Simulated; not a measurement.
# What other settings do to the phonons of SiHg2 (model cell, started as cuprite), part 2 of 2

Wanted: the effect of changed and faulty phonon settings on SiHg2 (model cell, started as cuprite).

DFT LDA, scalar-relativistic, plane waves, PAW.

So far. Step 2 (The dispersion): Symmetry leaves 1 wavevectors to solve. The lowest mode among them, the acoustic zeros apart, lies at Γ and is slightly imaginary, 6.5i cm⁻¹, too near zero to call.

The structure was built from a prototype and need not be the compound's stable phase.

In doubt: the program warns that the response may not be converged on this k-mesh (step 4), which bears on the force constants and all frequencies.

**3. Test: a typed displacement of 0.03 Å**

The change under test: a typed displacement of 0.03 Å. A short step drowns in force noise and a long one picks up anharmonic terms. Against the base run the input also has finite displacements, to which this key belongs, in place of linear response, in the unit cell and no Raman tensors.

The input, input.yaml:

```yaml
crystal:
  lattice:
    - [5.5958002013, 0.0, 0.0]
    - [0.0, 5.5958002013, 0.0]
    - [0.0, 0.0, 5.5958002013]
  atoms:
    - { symbol: Si, position: [0.0, 0.0, 0.0] }
    - { symbol: Si, position: [0.5, 0.5, 0.5] }
    - { symbol: Hg, position: [0.25, 0.25, 0.25] }
    - { symbol: Hg, position: [0.75, 0.75, 0.25] }
    - { symbol: Hg, position: [0.75, 0.25, 0.75] }
    - { symbol: Hg, position: [0.25, 0.75, 0.75] }
kpoints:
  mp_grid: { grid: [6, 6, 6] }
hamiltonian:
  xc: lda
scf:
  occupations: { method: fixed }
output:
  eigenvalues: true
phonons:
  method: fd
  dielectric: true
  rigid_motions: translations
  supercell: [1, 1, 1]
  amplitude: 0.03
```

On the command line:

```
$ dft run input.yaml --threads 8 --pin off --max-ram 14336MiB --backend cpu --events-out ev --progress --plain --runs-dir out
```

Numbers of over 12 decimals in the logs are rounded to 6 here.

The program printed:

```text
[...]
Crystal: 6 atoms, lattice volume = 175.221 Å³
Basis set: ecut = 420 eV, 3407 PW (Γ)
Bands: 53, of which v1, the nominal top of the filled ones, is band 44 counted from 1 (43 counted from 0)
Symmetry: 48 space group operations
k-points: 20 of 216
[...]
SCF iter   1: F=—  HF=-55305.419243 eV  |F-HF|=—  |Δ(HF+E_count)|=         —  Δρ=4.31e-3  dr2=4.60e-2  ethr=1.77e-3  ⟨swp⟩=4.5  Hψ=3623  notcnv=0  defer=133
[...]
SCF iter   8: F=-55305.404517 eV  HF=-55305.404517 eV  |F-HF|=1.46e-11  |Δ(HF+E_count)|=   2.58e-9  Δρ=2.94e-7  dr2=1.48e-10  ethr=1.14e-12  ⟨swp⟩=11.8  Hψ=5357  notcnv=0
SCF 1 converged in 8 iterations: F = -55305.404517 eV  dr2 = 1.48e-10
[...]
Basis set: ecut = 420 eV, 3407 PW (Γ), exchange–correlation on 80×80×80 points (8 copies of the dense FFT grid, shifted against one another)
k-points: 40 of 216 (irreducible under 8 space group operations, time reversal used)
[...]
iter 1 solved again at ethr=3.65e-7 eV; its pass at ethr=3.10e-3 eV (dr2=3.22e-4 eV) is discarded
SCF iter   1: F=—  HF=-55305.404504 eV  |F-HF|=—  |Δ(HF+E_count)|=         —  Δρ=5.67e-7  dr2=5.86e-10  ethr=3.65e-7  ⟨swp⟩=3.0  Hψ=11819  notcnv=0  defer=275
eigensolver tolerance schedule: the retry pair's looser diagonalisation over-reported the residual by 549154.10 of it (diagonalisation noise at an unbounded share of the residual, at the tolerance the schedule requests for it); recorded, not acted on — ethr = c·dr2/N_el stays at c = 1.0e-1
[...]
SCF iter   2: F=—  HF=-55305.404519 eV  |F-HF|=—  |Δ(HF+E_count)|=   1.43e-5  Δρ=2.83e-7  dr2=1.02e-10  ethr=1.00e-12  ⟨swp⟩=4.2  Hψ=5664  notcnv=0  defer=264
SCF iter   3: F=-55305.404519 eV  HF=-55305.404519 eV  |F-HF|=0.00e0  |Δ(HF+E_count)|=  2.18e-11  Δρ=1.90e-7  dr2=5.06e-11  ethr=1.00e-12  ⟨swp⟩=10.3  Hψ=6769  notcnv=0
SCF 2 converged in 3 iterations: F = -55305.404519 eV  dr2 = 5.06e-11
[...]
NSCF: frozen V_eff on 13 k-points
[...]
Bands: 45, of which v1, the nominal top of the filled ones, is band 44 counted from 1 (43 counted from 0)
k-points: 20 of 512
[...]
Eigensolver: Dense (20 Hₖ)
SCF iter   1: F=—  HF=-55305.314819 eV  |F-HF|=—  |Δ(HF+E_count)|=         —  Δρ=2.09e-4  dr2=2.34e-5  ethr=1.00e-1
[...]
SCF iter   4: F=-55305.314814 eV  HF=-55305.314814 eV  |F-HF|=1.20e-8  |Δ(HF+E_count)|=   5.39e-8  Δρ=3.80e-6  dr2=4.78e-8  ethr=3.23e-10
SCF 1 converged in 4 iterations: F = -55305.314814 eV  dr2 = 4.78e-8
[...]
Symmetry: 4 space group operations
k-points: 52 of 216 (time reversal used)
[...]
SCF iter   1: F=—  HF=-55305.399785 eV  |F-HF|=—  |Δ(HF+E_count)|=         —  Δρ=8.01e-4  dr2=1.36e-3  ethr=8.76e-7  ⟨swp⟩=3.0  Hψ=9647  notcnv=0  defer=364
eigensolver tolerance schedule calibrated: the retry pair's looser diagonalisation under-reported the residual by θ = 0.43 (0.12/decade); ethr = c·dr2/N_el runs at the constant in force after the calibration composes with the one it found (an armed cap, an earlier calibration), c = 6.7e-2
[...]
SCF iter   2: F=—  HF=-55305.399442 eV  |F-HF|=—  |Δ(HF+E_count)|=   3.42e-4  Δρ=3.95e-4  dr2=2.98e-4  ethr=8.76e-7  ⟨swp⟩=2.0  Hψ=4033  notcnv=0  defer=344
[...]
SCF iter   8: F=-55305.399375 eV  HF=-55305.399375 eV  |F-HF|=1.46e-11  |Δ(HF+E_count)|=    0.00e0  Δρ=6.68e-8  dr2=1.40e-11  ethr=1.00e-12  ⟨swp⟩=4.2  Hψ=8666  notcnv=0
SCF 2 converged in 8 iterations: F = -55305.399375 eV  dr2 = 1.40e-11
Symmetry: 2 space group operations
k-points: 68 of 216 (time reversal used)
[...]
SCF iter   8: F=-55305.401791 eV  HF=-55305.401791 eV  |F-HF|=7.28e-12  |Δ(HF+E_count)|=  3.64e-11  Δρ=6.79e-8  dr2=1.15e-11  ethr=1.00e-12  ⟨swp⟩=4.0  Hψ=11320  notcnv=0
SCF 3 converged in 8 iterations: F = -55305.401791 eV  dr2 = 1.15e-11
SCF converged after 8 iterations
Free energy (F): -55305.404517 eV
[...]
Internal energy: -55305.404517 eV  (E = F + TS)
E sigma→0 (E₀):  -55305.404517 eV
Fermi energy:    7.722927 eV
[...]
--- Band table (eV; the first three rows and the last of 20) ---
  k-point 0: bands = [... 40 lower, 4.5973, 7.2687, 7.2687, 7.2687, 8.0686, 8.0686, 9.9956, 12.5409, ... 5 higher]
  k-point 1: bands = [... 40 lower, 4.5855, 6.7314, 7.3273, 7.3273, 8.2660, 8.6387, 10.5414, 11.8019, ... 5 higher]
  k-point 2: bands = [... 40 lower, 4.5627, 5.7337, 7.4378, 7.4378, 8.8304, 9.9342, 10.7735, 11.4539, ... 5 higher]
  k-point 19: bands = [... 40 lower, 3.8006, 5.7054, 5.7054, 5.7054, 10.8275, 10.8275, 10.8275, 12.1870, ... 5 higher]
--- Phonons: 2 displaced members + reference (amplitude 0.03 Å, Σ member SCF iterations 16) ---
  symmetry images taken by strict's conditions (phonons.symmetry_images: auto; settled by no image being taken that strict refuses)
  ASR residual: 5.061e-4 → 0.000e0 eV/Å²; symmetrization residual: 5.487e-5 eV/Å²
  largest component of a force at the reference: 1.4e-17 eV/Å
  ASR residual per site (eV/Å²): 5.06e-4 5.06e-4 1.28e-4 1.28e-4 1.28e-4 1.28e-4
[...]
Unit cell's response to a homogeneous field: 3 representative field directions (Σ response iterations 12)
  ε∞ (high-frequency dielectric tensor):
       14.344549     0.000000     0.000000
        0.000000    14.344549     0.000000
        0.000000     0.000000    14.344549
[...]
Born effective charges Z* (e; rows j = field, columns β = displacement):
    site 0:
        -0.71006    0.00000    0.00000
        -0.00000   -0.71006    0.00000
         0.00000   -0.00000   -0.71006
    site 1:
        -0.71006    0.00000    0.00000
        -0.00000   -0.71006    0.00000
        -0.00000   -0.00000   -0.71006
    site 2:
         0.35503    1.16863    1.16863
         1.16863    0.35503    1.16863
         1.16863    1.16863    0.35503
    site 3:
         0.35503    1.16863   -1.16863
         1.16863    0.35503   -1.16863
        -1.16863   -1.16863    0.35503
    site 4:
         0.35503   -1.16863    1.16863
        -1.16863    0.35503   -1.16863
         1.16863   -1.16863    0.35503
    site 5:
         0.35503   -1.16863   -1.16863
        -1.16863    0.35503    1.16863
        -1.16863    1.16863    0.35503
  Z* charge neutrality: 4.844e-3 e pre-enforcement
  solved inside a basis spanned on the 6×6×6 k-mesh, on 8×8×8 k-points, its susceptibility summed on 10×10×10: ε∞ is read to err by 7.0e-2, Z* by 2.4e-2 e; Z* is corrected for what the basis lacks
  optical modes at Γ without the LO–TO term, one row a degenerate level:
      ω (cm⁻¹)  modes    IR ((D/Å)²/amu)
         -6.93      3             0.0000
         65.31      2             0.0000
         67.63      3             2.0330
        151.03      1             0.0000
        322.02      3             0.0000
        368.01      3             4.3957
  optical modes at Γ + LO–TO along q̂ = [1.0000, 0.0000, 0.0000]:
      ω (cm⁻¹)  modes    IR ((D/Å)²/amu)
         -6.93      3             0.0000
         65.31      2             0.0000
         67.63      2             1.3554
         71.72      1             0.6649
        151.03      1             0.0000
        322.02      3             0.0000
        368.01      2             2.9304
        369.71      1             1.4780
  optical modes at Γ + LO–TO along q̂ = [0.0000, 1.0000, 0.0000]:
      ω (cm⁻¹)  modes    IR ((D/Å)²/amu)
         -6.93      3             0.0000
         65.31      2             0.0000
         67.63      2             1.3554
         71.72      1             0.6649
        151.03      1             0.0000
        322.02      3             0.0000
        368.01      2             2.9304
        369.71      1             1.4780
  optical modes at Γ + LO–TO along q̂ = [0.0000, 0.0000, 1.0000]:
      ω (cm⁻¹)  modes    IR ((D/Å)²/amu)
         -6.93      3             0.0000
         65.31      2             0.0000
         67.63      2             1.3554
         71.72      1             0.6649
        151.03      1             0.0000
        322.02      3             0.0000
        368.01      2             2.9304
        369.71      1             1.4780
[...]
```

Elapsed: 38 s, on 8 threads of Arm Neoverse V2, shared host; peak memory 1.7 GiB; 4.6 min of CPU time.

This step gave:

```yaml
sum_rule_residual_before_enforcement: 5.06e-4 eV/Å²
miss_of_the_charge_sum_rule: 0.004844 e
estimated_error_of_the_dielectric_tensor: 0.06993
estimated_error_of_the_born_charges: 0.02379 e
highest_optical_mode_at_the_zone_centre_no_lo_to_term: 368.0 cm⁻¹
lowest_optical_zone_centre_mode: -6.93 cm⁻¹
largest_born_charge_third_of_the_trace: -0.7101 e
top_of_the_zone_centre_spectrum_with_the_field: 369.7 cm⁻¹
```

Without the LO-TO term. Patterns of degenerate modes are one choice out of their space. The modes at Γ (shares of kinetic energy by element, %) (negative means imaginary):

```tsv
mode	frequency (cm⁻¹)	symmetry	Si %	Hg %
1	-6.9	T2u	0	100
2	-6.9	T2u	0	100
3	-6.9	T2u	0	100
4	0.0	acoustic	7	93
5	0.0	acoustic	7	93
6	0.0	acoustic	7	93
7	65.3	Eu	0	100
8	65.3	Eu	0	100
9	67.6	T1u	7	93
10	67.6	T1u	7	93
11	67.6	T1u	7	93
12	151.0	A2u	0	100
13	322.0	T2g	100	0
14	322.0	T2g	100	0
15	322.0	T2g	100	0
16	368.0	T1u	87	13
17	368.0	T1u	87	13
18	368.0	T1u	87	13
```

Displacements in mode 8 (65.3 cm⁻¹), the largest set to 1:
```
Si1  0.00  0.00  0.00
Si2  0.00  0.00  0.00
Hg3  0.35  0.65 -1.00
Hg4 -0.35 -0.65 -1.00
Hg5 -0.35  0.65  1.00
Hg6  0.35 -0.65  1.00
```

Displacements in mode 12 (151.0 cm⁻¹), the largest set to 1:
```
Si1  0.00  0.00  0.00
Si2  0.00  0.00  0.00
Hg3  1.00  1.00  1.00
Hg4 -1.00 -1.00  1.00
Hg5 -1.00  1.00 -1.00
Hg6  1.00 -1.00 -1.00
```

With finite displacements and a typed displacement of 0.03 Å in place of linear response, the modes at Γ move by up to 0.5 cm⁻¹.

**4. Test: one atom moved**

The change under test: one atom moved. Away from rest the second derivatives are not those of a minimum. Against the base run the input also has no Raman tensors, no q mesh and a cap on SCF iterations.

input.yaml, as its differences from that of step 3:

```diff
@@ -6,3 +6,3 @@
   atoms:
-    - { symbol: Si, position: [0.0, 0.0, 0.0] }
+    - { symbol: Si, position: [0.0142964361, 0.0, 0.0] }
     - { symbol: Si, position: [0.5, 0.5, 0.5] }
@@ -18,2 +18,3 @@
   occupations: { method: fixed }
+  max_iter: 60
 output:
@@ -21,6 +22,4 @@
 phonons:
-  method: fd
+  method: dfpt
   dielectric: true
   rigid_motions: translations
-  supercell: [1, 1, 1]
-  amplitude: 0.03
```

The program printed:

```text
[...]
Crystal: 6 atoms, lattice volume = 175.221 Å³
Basis set: ecut = 420 eV, 3407 PW (Γ), exchange–correlation on 80×80×80 points (8 copies of the dense FFT grid, shifted against one another)
Bands: 53, of which v1, the nominal top of the filled ones, is band 44 counted from 1 (43 counted from 0)
Symmetry: 4 space group operations
k-points: 112 of 216 (irreducible under 1 space group operation, time reversal used)
[...]
SCF iter   1: F=—  HF=-55305.382756 eV  |F-HF|=—  |Δ(HF+E_count)|=         —  Δρ=4.31e-3  dr2=4.60e-2  ethr=1.77e-3  ⟨swp⟩=4.4  Hψ=20160  notcnv=0  defer=755
[...]
SCF iter   9: F=-55305.368002 eV  HF=-55305.368002 eV  |F-HF|=7.28e-12  |Δ(HF+E_count)|=  4.15e-10  Δρ=2.07e-7  dr2=5.88e-11  ethr=1.00e-12  ⟨swp⟩=13.8  Hψ=40604  notcnv=0
SCF 1 converged in 9 iterations: F = -55305.368002 eV  dr2 = 5.88e-11
[...]
Bands: 45, of which v1, the nominal top of the filled ones, is band 44 counted from 1 (43 counted from 0)
k-points: 80 of 512 (time reversal used)
[...]
Eigensolver: Dense (80 Hₖ)
SCF iter   1: F=—  HF=-55305.283590 eV  |F-HF|=—  |Δ(HF+E_count)|=         —  Δρ=2.34e-4  dr2=2.51e-5  ethr=1.00e-1
[...]
SCF iter   4: F=-55305.283590 eV  HF=-55305.283590 eV  |F-HF|=7.94e-9  |Δ(HF+E_count)|=   3.31e-8  Δρ=3.52e-6  dr2=3.87e-8  ethr=2.88e-10
SCF 1 converged in 4 iterations: F = -55305.283590 eV  dr2 = 3.87e-8
[...]
SCF converged after 9 iterations
Free energy (F): -55305.368002 eV
[...]
Internal energy: -55305.368002 eV  (E = F + TS)
E sigma→0 (E₀):  -55305.368002 eV
Fermi energy:    7.777973 eV
[...]
--- Band table (eV; the first three rows and the last of 112) ---
  k-point 0: bands = [... 40 lower, 4.6472, 7.2425, 7.2607, 7.3022, 8.0684, 8.0777, 9.9917, 12.5309, ... 5 higher]
  k-point 1: bands = [... 40 lower, 4.5951, 6.7327, 7.3223, 7.3322, 8.2703, 8.6402, 10.5366, 11.7938, ... 5 higher]
  k-point 2: bands = [... 40 lower, 4.5691, 5.7366, 7.4362, 7.4408, 8.8302, 9.9346, 10.7672, 11.4153, ... 5 higher]
  k-point 111: bands = [... 40 lower, 3.8488, 5.6778, 5.7063, 5.7361, 10.7193, 10.8310, 10.9395, 12.1813, ... 5 higher]
[...]
k mesh reduced under 1 symmetry operation, with k and −k counted as one. Each operation leaves every solved perturbation unchanged. A smaller set is not considered because the run solves the response to a homogeneous field
  ASR residual: 1.407e-4 → 0.000e0 eV/Å²; symmetrization residual: 5.092e-6 eV/Å²
  ASR residual per site (eV/Å²): 1.41e-4 1.36e-4 4.22e-5 8.98e-5 8.98e-5 4.22e-5
[...]
ε∞ (high-frequency dielectric tensor):
       14.458568    -0.000000    -0.000000
       -0.000000    14.427216    -0.115356
       -0.000000    -0.115356    14.427216
[...]
Born effective charges Z* (e; rows j = field, columns β = displacement):
    site 0:
        -0.71794    0.00000   -0.00000
         0.00000   -0.71749   -0.05185
        -0.00000   -0.05185   -0.71749
    site 1:
        -0.70599    0.00000   -0.00000
         0.00000   -0.70749   -0.00136
        -0.00000   -0.00136   -0.70749
    site 2:
         0.27065    1.22382    1.22382
         1.17190    0.36433    1.18188
         1.17190    1.18188    0.36433
    site 3:
         0.44131    1.11793   -1.11793
         1.16947    0.34816   -1.15527
        -1.16947   -1.15527    0.34816
    site 4:
         0.44131   -1.11793    1.11793
        -1.16947    0.34816   -1.15527
         1.16947   -1.15527    0.34816
    site 5:
         0.27065   -1.22382   -1.22382
        -1.17190    0.36433    1.18188
        -1.17190    1.18188    0.36433
  Z* charge neutrality: 6.868e-3 e pre-enforcement
  solved inside a basis spanned on kpoints, on 8×8×8 k-points, its susceptibility summed on 10×10×10: ε∞ is read to err by 7.0e-2, Z* by 3.3e-2 e (field_mesh: kpoints solves on kpoints); Z* is corrected for what the basis lacks
  optical modes at Γ without the LO–TO term, one row a degenerate level:
      ω (cm⁻¹)  modes    IR ((D/Å)²/amu)
        -13.28      1             0.0014
         -8.18      1             0.0000
          5.88      1             0.0015
         64.63      1             0.0964
         65.09      1             0.0000
         65.47      1             0.6822
         67.60      1             0.5838
         69.08      1             0.6681
        150.56      1             0.0000
        292.38      1             0.1295
        321.63      1             0.0006
        337.51      1             0.1725
        355.31      1             1.2633
        367.49      1             1.4777
        395.13      1             1.3885
  optical modes at Γ + LO–TO along q̂ = [1.0000, 0.0000, 0.0000]:
      ω (cm⁻¹)  modes    IR ((D/Å)²/amu)
        -13.28      1             0.0014
         -8.18      1             0.0000
          5.88      1             0.0015
         64.89      1             0.0162
[...]
optical modes at Γ + LO–TO along q̂ = [0.0000, 1.0000, 0.0000]:
      ω (cm⁻¹)  modes    IR ((D/Å)²/amu)
[...]
optical modes at Γ + LO–TO along q̂ = [0.0000, 0.0000, 1.0000]:
      ω (cm⁻¹)  modes    IR ((D/Å)²/amu)
[...]
64.63      1             0.0964
         65.09      1             0.0000
         66.64      1             0.6779
         67.60      1             0.5838
         71.99      1             0.6598
        150.56      1             0.0000
        292.47      1             0.1271
        321.63      1             0.0006
        337.62      1             0.1690
        356.05      1             1.2719
        367.49      1             1.4777
        395.89      1             1.3987
```

It took 3 min on 8 threads; peak memory 3.8 GiB.

The run finished. A setting was moved off its sound value on purpose, so it serves as a test and not as the result.

The fault put into the input: an atom off its rest position.

**5. Results**

| Item | Value |
| --- | --- |
| highest optical mode at the zone centre (no LO-TO term), base | 368 cm⁻¹ |
| lowest optical zone-centre mode, base | -6.5 cm⁻¹ |
| highest optical mode at the zone centre (no LO-TO term), a typed displacement of 0.03 Å | 368 cm⁻¹ |
| lowest optical zone-centre mode, a typed displacement of 0.03 Å | -6.9 cm⁻¹ |

**Reading.** With finite displacements and a typed displacement of 0.03 Å in place of linear response, the modes at Γ move by up to 0.5 cm⁻¹. With one atom moved the lowest optical mode at Γ goes from -6.5 to -13.3 cm⁻¹ and the highest from 368.1 to 395.1 cm⁻¹, and the result is not to be trusted. With the field response the log warns that the k mesh is coarse for the force constants too, so the frequencies may not be converged. The q mesh is too sparse to interpolate, so only the solved wavevectors are given. The program warns that the interpolation holds no quadrupole term, so branches close to Γ can be off in this crystal. Spin-orbit coupling is left out, which can matter for the heavy elements here. The starting cell was built on a prototype and not taken from a measurement, so the phase need not exist. These are harmonic frequencies at zero temperature: anharmonic shifts, linewidths and thermal expansion are left out.

[Logs are printed without paths, hosts, clocks, repeated set-up lines and the standing remarks that a program may print on its own settings, such as how far it seeks lower states.]

[Hosts, paths, dates, database ids (printed as entryN), source tags and the programs' standing remarks are cut or masked in the printed files.]
